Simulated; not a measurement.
Records of electronic-structure calculations.

## Simulated STM of W(100)-c(2x2)-Se, hollow site

The cell holds 11 atoms: 10 W and 1 Se. Cell: a = 4.469 Å, b = 4.469 Å, c = 25.130 Å, α = 90.0°, β = 90.0°, γ = 90.0°. Vacuum lies along c.

```xyz
11
Lattice="4.4689 0.0000 0.0000 0.0000 4.4689 0.0000 0.0000 0.0000 25.1304" Properties=species:S:1:pos:R:3
W     0.0000    0.0000    8.5000
W     2.2345    2.2345    8.5000
W     0.0000    2.2345   10.0800
W     2.2345    0.0000   10.0800
W     0.0000    0.0000   11.6272
W     2.2345    2.2345   11.6272
W     0.0000    2.2345   13.2343
W     2.2345    0.0000   13.1831
W     0.0000    0.0000   14.6926
W     2.2345    2.2345   14.6926
Se    2.2345    0.0000   16.0804
```

| Property | Result |
| --- | --- |
| method | plane-wave DFT, PBEsol, built-in PAW; Tersoff-Hamann images (and 1 further level or step) |
| program | unnamed code |
| settings of one run | cutoff 420 eV, 14×14×1 k-mesh, Fermi-Dirac occupations, smearing width 0.05 eV, surface W(100)-c(2x2)-Se, hollow site, biases (-0.1, -0.5, -1, 0.1, 0.5, 1) V, heights (3, 5) Å, PAW set soft 2 |
| cost | 3 runs, 2.8 min in all on 4 threads of Intel Xeon Platinum 8259CL at 2.50GHz (Skylake/Cascade Lake), shared host (the runs of this entry) |
| notes | The program’s warnings: xc potential rough in thin density. Windows of 0.1 eV or less hold few states of the mesh, so their images are sensitive to sampling. The in-plane cell was held at the value typed in, not relaxed. Spin-orbit coupling is left out, which matters for the bands of elements this heavy. |
| work function | 4.07 eV |
| filled states, sample bias -0.1 V, setpoint the mean density at 3 Å | corrugation 1.5 Å, highest over Se |
| filled states, sample bias -0.1 V, setpoint the mean density at 5 Å | corrugation 0.88 Å, highest over Se |
| filled states, sample bias -0.5 V, setpoint the mean density at 3 Å | corrugation 1.2 Å, highest over Se |
| filled states, sample bias -0.5 V, setpoint the mean density at 5 Å | corrugation 0.78 Å, highest over Se |
| filled states, sample bias -1 V, setpoint the mean density at 3 Å | corrugation 1.1 Å, highest over Se |
| filled states, sample bias -1 V, setpoint the mean density at 5 Å | corrugation 0.77 Å, highest over Se |
| empty states, sample bias +0.1 V, setpoint the mean density at 3 Å | corrugation 1.7 Å, highest over Se |
| empty states, sample bias +0.1 V, setpoint the mean density at 5 Å | corrugation 0.80 Å, highest over Se |
| empty states, sample bias +0.5 V, setpoint the mean density at 3 Å | corrugation 1.7 Å, highest over Se |
| empty states, sample bias +0.5 V, setpoint the mean density at 5 Å | corrugation 0.59 Å, highest over Se |
| empty states, sample bias +1 V, setpoint the mean density at 3 Å | corrugation 1.7 Å, highest over Se |
| empty states, sample bias +1 V, setpoint the mean density at 5 Å | corrugation 0.56 Å, highest over Se |

The bright spots lie over Se in the filled states and over Se in the empty states, with corrugations from 0.56 to 1.7 Å. Between 3 and 5 Å the density falls as exp(−2κz) with κ from 1.08 to 1.27 Å⁻¹, so the current drops by a factor of 8.7 to 13 per ångström.

[Logs are printed without paths, hosts, clocks, repeated set-up lines and the standing remarks that a program may print on its own settings, such as how far it seeks lower states.]

[Hosts, paths, dates, database ids (printed as entryN), source tags and the programs' standing remarks are cut or masked in the printed files.]
